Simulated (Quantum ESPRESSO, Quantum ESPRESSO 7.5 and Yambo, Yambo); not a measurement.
# GeH (chair-type functionalised monolayer): G0W0 with Yambo, start to end

Aim: the G0W0 gap of GeH (chair-type functionalised monolayer) on PBE, step by step.

Program: Quantum ESPRESSO 7.5 and Yambo 5.3.0. Level of theory: PBE and many-body steps on it, plane waves. Results are calculated unless marked as measured.

### 1. The structure

The cell holds 4 atoms: 2 Ge and 2 H. Its edges and angles: a = 4.071 Å, b = 4.071 Å, c = 17.000 Å, α = 90.0°, β = 90.0°, γ = 120.0°. Vacuum lies along c.

The structure was relaxed with PBE. The runs that relaxed it are not among those shown.

### 2. Ground state

This step: Quantum ESPRESSO 7.5; DFT, PBE, plane waves, norm-conserving pseudopotentials.

The ground-state density comes first.

File pw.in:

```
&control
  calculation = 'scf'
  prefix = 'x'
  outdir = 'o'
  pseudo_dir = 'pseudo'
/
&system
  ibrav = 0
  nat = 4
  ntyp = 2
  ecutwfc = 116.0
  nbnd = 29
  force_symmorphic = .true.
/
&electrons
  conv_thr = 1e-10
  electron_maxstep = 80
  mixing_beta = 0.5
/
ATOMIC_SPECIES
  Ge 72.63 Ge.upf
  H 1.008 H.upf
CELL_PARAMETERS angstrom
  4.0708848537 0.0000000001 0.0000000000
  -2.0354424269 3.5254896992 0.0000000000
  0.0000000000 0.0000000000 17.0000000000
ATOMIC_POSITIONS crystal
  Ge 0.3333333333 0.6666666667 0.5216105840
  Ge 0.6666666667 0.3333333333 0.4783894160
  H 0.3333333333 0.6666666667 0.6128565588
  H 0.6666666667 0.3333333333 0.3871434412
K_POINTS automatic
  9 9 1 0 0 0
```

The run is started by

```console
$ OMP_NUM_THREADS=1 mpirun -n 8 pw.x -nk 8 -in pw.in > pw.out
```

What it wrote:

```text
Program PWSCF v.7.5 starts

     This program is part of the open-source Quantum ESPRESSO suite
     for quantum simulation of materials; please cite
         "P. Giannozzi et al., J. Phys.:Condens. Matter 21 395502 (2009);
         "P. Giannozzi et al., J. Phys.:Condens. Matter 29 465901 (2017);
         "P. Giannozzi et al., J. Chem. Phys. 152 154105 (2020);
     in publications or presentations arising from this work. More details at
     Message from routine setup:
     using ibrav=0 with symmetry is DISCOURAGED, use correct ibrav instead

     G-vector sticks info

     bravais-lattice index     =            0
     lattice parameter (alat)  =       7.6929  a.u.
     unit-cell volume          =    1646.4699 (a.u.)^3
     number of atoms/cell      =            4
     number of atomic types    =            2
     number of electrons       =        46.00
     number of Kohn-Sham states=           29
     kinetic-energy cutoff     =     116.0000  Ry
     charge density cutoff     =     464.0000  Ry
     scf convergence threshold =      1.0E-10
     mixing beta               =       0.5000
     number of iterations used =            8  plain     mixing
     Exchange-correlation= PBE
                           (   1   4   3   4   0   0   0)

     celldm(1)=   7.692857  celldm(2)=   0.000000  celldm(3)=   0.000000
     celldm(4)=   0.000000  celldm(5)=   0.000000  celldm(6)=   0.000000

     crystal axes: (cart. coord. in units of alat)
               a(1) = (   1.000000   0.000000   0.000000 )
               a(2) = (  -0.500000   0.866025   0.000000 )
               a(3) = (   0.000000   0.000000   4.175996 )

     reciprocal axes: (cart. coord. in units 2 pi/alat)
               b(1) = (  1.000000  0.577350 -0.000000 )
               b(2) = ( -0.000000  1.154701  0.000000 )
               b(3) = (  0.000000 -0.000000  0.239464 )
     Pseudo is Norm-conserving + core correction, Zval = 22.0
     Generated using ONCVPSP code by D. R. Hamann
     Using radial grid of 1560 points,  6 beta functions with:
     Pseudo is Norm-conserving, Zval =  1.0
     Generated using ONCVPSP code by D. R. Hamann
     Using radial grid of 1166 points,  3 beta functions with:
     Ge               22.00    72.63000     Ge( 1.00)
     H                 1.00     1.00800     H ( 1.00)

     12 Sym. Ops., with inversion, found

   Cartesian axes

     site n.     atom                  positions (alat units)
         1        Ge     tau(   1) = (  -0.0000000   0.5773503   2.1782439  )
         2        Ge     tau(   2) = (   0.5000000   0.2886751   1.9977524  )
         3        H      tau(   3) = (  -0.0000000   0.5773503   2.5592867  )
         4        H      tau(   4) = (   0.5000000   0.2886751   1.6167096  )

     number of k points=    12
                       cart. coord. in units 2pi/alat
        k(    1) = (   0.0000000   0.0000000   0.0000000), wk =   0.0246914
        k(    2) = (  -0.0000000   0.1283001   0.0000000), wk =   0.1481481
        k(    3) = (  -0.0000000   0.2566001   0.0000000), wk =   0.1481481
        k(    4) = (  -0.0000000   0.3849002   0.0000000), wk =   0.1481481
        k(    5) = (  -0.0000000   0.5132002   0.0000000), wk =   0.1481481
        k(    6) = (   0.1111111   0.1924501   0.0000000), wk =   0.1481481
        k(    7) = (   0.1111111   0.3207501   0.0000000), wk =   0.2962963
        k(    8) = (   0.1111111   0.4490502   0.0000000), wk =   0.2962963
        k(    9) = (   0.1111111   0.5773503   0.0000000), wk =   0.1481481
        k(   10) = (   0.2222222   0.3849002   0.0000000), wk =   0.1481481
        k(   11) = (   0.2222222   0.5132002   0.0000000), wk =   0.2962963
        k(   12) = (   0.3333333   0.5773503   0.0000000), wk =   0.0493827

     Dense  grid:   277967 G-vectors     FFT dimensions: (  54,  54, 225)

     Initial potential from superposition of free atoms

     starting charge      45.9983, renormalised to      46.0000
     Starting wfcs are   28 randomized atomic wfcs +    1 random wfcs

     per-process dynamical memory:   184.6 Mb

     Self-consistent Calculation

     iteration #  1     ecut=   116.00 Ry     beta= 0.50

     Threshold (ethr) on eigenvalues was too large:
     Diagonalizing with lowered threshold

     total energy              =   -1120.88443553 Ry
     estimated scf accuracy    <       0.13457470 Ry

     iteration #  2     ecut=   116.00 Ry     beta= 0.50

     total energy              =   -1120.88362212 Ry
     estimated scf accuracy    <       0.01861513 Ry

     iteration #  3     ecut=   116.00 Ry     beta= 0.50

     total energy              =   -1120.88506149 Ry
     estimated scf accuracy    <       0.00028265 Ry

     iteration #  4     ecut=   116.00 Ry     beta= 0.50

     total energy              =   -1120.88508326 Ry
     estimated scf accuracy    <       0.00004420 Ry

     iteration #  5     ecut=   116.00 Ry     beta= 0.50

     total energy              =   -1120.88508683 Ry
     estimated scf accuracy    <       0.00000088 Ry

     iteration #  6     ecut=   116.00 Ry     beta= 0.50

     total energy              =   -1120.88508701 Ry
     estimated scf accuracy    <       0.00000006 Ry

     iteration #  7     ecut=   116.00 Ry     beta= 0.50

     total energy              =   -1120.88508702 Ry
     estimated scf accuracy    <          4.8E-09 Ry

     iteration #  8     ecut=   116.00 Ry     beta= 0.50

     total energy              =   -1120.88508703 Ry
     estimated scf accuracy    <          1.6E-10 Ry

     iteration #  9     ecut=   116.00 Ry     beta= 0.50

     End of self-consistent calculation

          k = 0.0000 0.0000 0.0000 ( 34725 PWs)   bands (ev):

  -165.0924-165.0908-112.2398-112.2398-112.2310-112.2310-112.1932-112.1927
   -26.0877 -26.0877 -26.0220 -26.0220 -25.9950 -25.9469 -25.8569 -25.8569
   -25.8402 -25.8402 -13.1279  -8.2700  -4.5254  -2.0911  -2.0911  -1.0819
     1.7735   2.0455   2.0455   2.2589   3.2625

          k =-0.0000 0.1283 0.0000 ( 34697 PWs)   bands (ev):

  -165.0924-165.0909-112.2399-112.2396-112.2313-112.2310-112.1932-112.1927
   -26.0939 -26.0916 -26.0166 -26.0128 -25.9971 -25.9442 -25.8657 -25.8646
   -25.8344 -25.8329 -13.0032  -8.2857  -4.5360  -3.3567  -2.3488   0.0220
     1.8120   1.9049   2.5005   2.5363   3.4339

          k =-0.0000 0.2566 0.0000 ( 34731 PWs)   bands (ev):

  -165.0923-165.0910-112.2400-112.2391-112.2319-112.2308-112.1931-112.1927
   -26.1051 -26.0970 -26.0168 -25.9966 -25.9944 -25.9347 -25.8788 -25.8732
   -25.8305 -25.8238 -12.6374  -8.4263  -4.7491  -4.5389  -2.8572   0.2472
     2.1732   2.3102   3.2626   3.4891   3.5529

          k =-0.0000 0.3849 0.0000 ( 34745 PWs)   bands (ev):

     [... further k-points ...]

     highest occupied, lowest unoccupied level (ev):    -2.0911   -1.0819

!    total energy              =   -1120.88508703 Ry
     estimated scf accuracy    <          3.9E-11 Ry

     The total energy is the sum of the following terms:
     one-electron contribution =   -3072.76774460 Ry
     hartree contribution      =    1503.98617189 Ry
     xc contribution           =    -111.50925547 Ry
     ewald contribution        =     559.40574115 Ry

     convergence has been achieved in   9 iterations

     XML data file, charge density, pseudopotentials, collected wavefunctions

=------------------------------------------------------------------------------=
   JOB DONE.
=------------------------------------------------------------------------------=
```

Elapsed: 45 s, on 8 MPI ranks of Arm Neoverse V2, shared host; peak memory 2.1 GiB; 5.7 min of CPU time.

This step gave:

```
total energy               : -15250.4185 eV
gap                        : 1.009 eV
k of the valence top       : 0, 0, 0
k of the conduction bottom : 0, 0, 0
least direct gap           : 1.009 eV
```

The gap is direct, at Γ.

### 3. Bands along the symmetry lines

Levels along a band path, at the cheap level, show where the edges lie and whether the meshes to come will hold them.

File pw.in:

```
&control
  calculation = 'bands'
  prefix = 'x'
  outdir = 'o'
  pseudo_dir = 'pseudo'
/
&system
  ibrav = 0
  nat = 4
  ntyp = 2
  ecutwfc = 116.0
  nbnd = 29
  force_symmorphic = .true.
/
&electrons
  conv_thr = 1e-9
  electron_maxstep = 80
  diago_full_acc = .true.
  diago_thr_init = 5e-6
/
ATOMIC_SPECIES
  Ge 72.63 Ge.upf
  H 1.008 H.upf
CELL_PARAMETERS angstrom
  4.0708848537 0.0000000001 0.0000000000
  -2.0354424269 3.5254896992 0.0000000000
  0.0000000000 0.0000000000 17.0000000000
ATOMIC_POSITIONS crystal
  Ge 0.3333333333 0.6666666667 0.5216105840
  Ge 0.6666666667 0.3333333333 0.4783894160
  H 0.3333333333 0.6666666667 0.6128565588
  H 0.6666666667 0.3333333333 0.3871434412
K_POINTS crystal
  25
  0.00000000 0.00000000 0.00000000 1
  0.06250000 0.00000000 0.00000000 1
  0.12500000 0.00000000 0.00000000 1
  0.18750000 0.00000000 0.00000000 1
  0.25000000 0.00000000 0.00000000 1
  0.31250000 0.00000000 0.00000000 1
  0.37500000 0.00000000 0.00000000 1
  0.43750000 0.00000000 0.00000000 1
  0.50000000 0.00000000 0.00000000 1
  0.47916667 0.04166667 0.00000000 1
  0.45833333 0.08333333 0.00000000 1
  0.43750000 0.12500000 0.00000000 1
  0.41666666 0.16666666 0.00000000 1
  0.39583333 0.20833333 0.00000000 1
  0.37500000 0.25000000 0.00000000 1
  0.35416666 0.29166666 0.00000000 1
  0.33333333 0.33333333 0.00000000 1
  0.29166666 0.29166666 0.00000000 1
  0.25000000 0.25000000 0.00000000 1
  0.20833333 0.20833333 0.00000000 1
  0.16666666 0.16666666 0.00000000 1
  0.12500000 0.12500000 0.00000000 1
  0.08333333 0.08333333 0.00000000 1
  0.04166667 0.04166667 0.00000000 1
  0.00000000 0.00000000 0.00000000 1
```

What it wrote:

```text
[banner, memory and clock lines left out]
Program PWSCF v.7.5 starts

     Atomic positions and unit cell read from directory:
     o/x.save/

     Message from routine setup:
     using ibrav=0 with symmetry is DISCOURAGED, use correct ibrav instead

     G-vector sticks info

     bravais-lattice index     =            0
     lattice parameter (alat)  =       7.6929  a.u.
     unit-cell volume          =    1646.4699 (a.u.)^3
     number of atoms/cell      =            4
     number of atomic types    =            2
     number of electrons       =        46.00
     number of Kohn-Sham states=           29
     kinetic-energy cutoff     =     116.0000  Ry
     charge density cutoff     =     464.0000  Ry
     Exchange-correlation= PBE
                           (   1   4   3   4   0   0   0)

     celldm(1)=   7.692857  celldm(2)=   0.000000  celldm(3)=   0.000000
     celldm(4)=   0.000000  celldm(5)=   0.000000  celldm(6)=   0.000000

     crystal axes: (cart. coord. in units of alat)
               a(1) = (   1.000000   0.000000   0.000000 )
               a(2) = (  -0.500000   0.866025   0.000000 )
               a(3) = (   0.000000   0.000000   4.175996 )

     reciprocal axes: (cart. coord. in units 2 pi/alat)
               b(1) = (  1.000000  0.577350 -0.000000 )
               b(2) = ( -0.000000  1.154701  0.000000 )
               b(3) = (  0.000000 -0.000000  0.239464 )
     Pseudo is Norm-conserving + core correction, Zval = 22.0
     Generated using ONCVPSP code by D. R. Hamann
     Using radial grid of 1560 points,  6 beta functions with:
     Pseudo is Norm-conserving, Zval =  1.0
     Generated using ONCVPSP code by D. R. Hamann
     Using radial grid of 1166 points,  3 beta functions with:
     Ge               22.00    72.63000     Ge( 1.00)
     H                 1.00     1.00800     H ( 1.00)

     12 Sym. Ops., with inversion, found

   Cartesian axes

     site n.     atom                  positions (alat units)
         1        Ge     tau(   1) = (  -0.0000000   0.5773503   2.1782439  )
         2        Ge     tau(   2) = (   0.5000000   0.2886751   1.9977524  )
         3        H      tau(   3) = (  -0.0000000   0.5773503   2.5592867  )
         4        H      tau(   4) = (   0.5000000   0.2886751   1.6167096  )

     number of k points=    25
                       cart. coord. in units 2pi/alat
        k(    1) = (   0.0000000   0.0000000   0.0000000), wk =   0.0800000
        k(    2) = (   0.0625000   0.0360844   0.0000000), wk =   0.0800000
        k(    3) = (   0.1250000   0.0721688   0.0000000), wk =   0.0800000
[...]
[... 13 further rows ...]
        k(   24) = (   0.0416667   0.0721688   0.0000000), wk =   0.0800000
        k(   25) = (   0.0000000   0.0000000   0.0000000), wk =   0.0800000

     Dense  grid:   277967 G-vectors     FFT dimensions: (  54,  54, 225)

     The potential is recalculated from file :
     o/x.save/charge-density

     Starting wfcs are   28 randomized atomic wfcs +    1 random wfcs

     Band Structure Calculation

     End of band structure calculation

          k = 0.0000 0.0000 0.0000 ( 34725 PWs)   bands (ev):

  -165.0924-165.0908-112.2398-112.2398-112.2310-112.2310-112.1932-112.1927
   -26.0877 -26.0877 -26.0219 -26.0219 -25.9950 -25.9469 -25.8568 -25.8568
   -25.8402 -25.8402 -13.1278  -8.2700  -4.5254  -2.0911  -2.0911  -1.0819
     1.7735   2.0456   2.0456   2.2589   3.2625

          k = 0.0625 0.0361 0.0000 ( 34693 PWs)   bands (ev):

  -165.0924-165.0908-112.2398-112.2397-112.2311-112.2310-112.1932-112.1927
   -26.0899 -26.0891 -26.0198 -26.0188 -25.9958 -25.9460 -25.8604 -25.8600
[...]
1.8120   1.8993   2.1986   2.3829   3.3259

          k = 0.1250 0.0722 0.0000 ( 34713 PWs)   bands (ev):

  -165.0923-165.0908-112.2399-112.2395-112.2313-112.2309-112.1931-112.1927
[...]
1.8252   1.9394   2.5903   2.6086   3.4699

[...]
k = 0.0417 0.0722 0.0000 ( 34675 PWs)   bands (ev):

  -165.0924-165.0908-112.2398-112.2397-112.2311-112.2310-112.1932-112.1927
[...]
1.8255   1.8583   2.2615   2.4079   3.3443

          k = 0.0000 0.0000 0.0000 ( 34725 PWs)   bands (ev):

  -165.0924-165.0908-112.2398-112.2398-112.2310-112.2310-112.1932-112.1927
   -26.0877 -26.0877 -26.0219 -26.0219 -25.9950 -25.9469 -25.8568 -25.8568
   -25.8402 -25.8402 -13.1278  -8.2700  -4.5254  -2.0911  -2.0911  -1.0819
     1.7735   2.0456   2.0456   2.2589   3.2625

     XML data file, pseudopotentials, collected wavefunctions
```

The job ended after 20 s (8 MPI ranks; peak memory 1.8 GiB).

This step gave:

```yaml
gap: 1.009 eV
k_of_the_valence_top: 0, 0, 0
k_of_the_conduction_bottom: 0, 0, 0
least_direct_gap: 1.009 eV
```

The gap is 1.009 eV, as in the run before at this level.

Electronic bands along the path, in eV, zero at the top of the highest filled band:

| point | band 20 | band 21 | band 22 | band 23 | band 24 | band 25 | band 26 | band 27 |
| --- | --- | --- | --- | --- | --- | --- | --- | --- |
| Γ | -6.18 | -2.43 | 0.00 | 0.00 | 1.01 | 3.86 | 4.14 | 4.14 |
| halfway | -6.42 | -2.89 | -2.49 | -0.89 | 2.27 | 4.34 | 4.47 | 5.54 |
| M | -7.65 | -3.56 | -2.75 | -1.48 | 1.95 | 3.84 | 4.75 | 6.62 |
| halfway | -7.80 | -3.43 | -2.81 | -2.40 | 3.57 | 4.02 | 4.92 | 5.34 |
| K | -8.37 | -3.17 | -3.00 | -3.00 | 4.39 | 4.59 | 4.59 | 6.75 |
| halfway | -6.56 | -3.00 | -2.59 | -1.54 | 3.68 | 3.81 | 4.52 | 5.30 |
| Γ | -6.18 | -2.43 | 0.00 | 0.00 | 1.01 | 3.86 | 4.14 | 4.14 |

The electronic bands as a text plot (rows in eV, shown from -8.0 to 4.3 only):

```
    4.1 |++++++++++++++++++++++++++++++++  +++++++++   ++++++++++
    3.6 |                          +                +++++++++
    3.1 |                        ++                    +++
    2.5 |      +++              +                         +++
    2.0 |    ++   ++++++++++++++
    1.5 | +++                                                +++
    1.0 |+                                                      +
    0.5 |
    0.0 |****                                                ****
   -0.5 | ********                                        ******
   -1.1 |         *****                                ***
   -1.6 |    **        **********                   ***   ***
   -2.1 |      ***               **              ***
   -2.6 |*****************************     **********************
   -3.1 |         *****             *******************
   -3.6 |              *************
   -4.1 |
   -4.7 |
   -5.2 |
   -5.7 |
   -6.2 |************                                  **********
   -6.7 |            **                          ******
   -7.2 |              *****                  ***
   -7.7 |                   **********     ***
         Γ                   M           K                      Γ
```

[end of part 1 of 3]

[Paths, hosts, dates, memory and timing lines, banners, echoed tables and standing remarks are left out of the program output.]

[Logs are printed without paths, hosts, clocks, repeated set-up lines and the standing remarks that a program may print on its own settings, such as how far it seeks lower states.]

[Runs of the session that timed out or met a known fault of the program may be left out.]

[Hosts, paths, dates, database ids (printed as entryN), source tags and the programs' standing remarks are cut or masked in the printed files.]
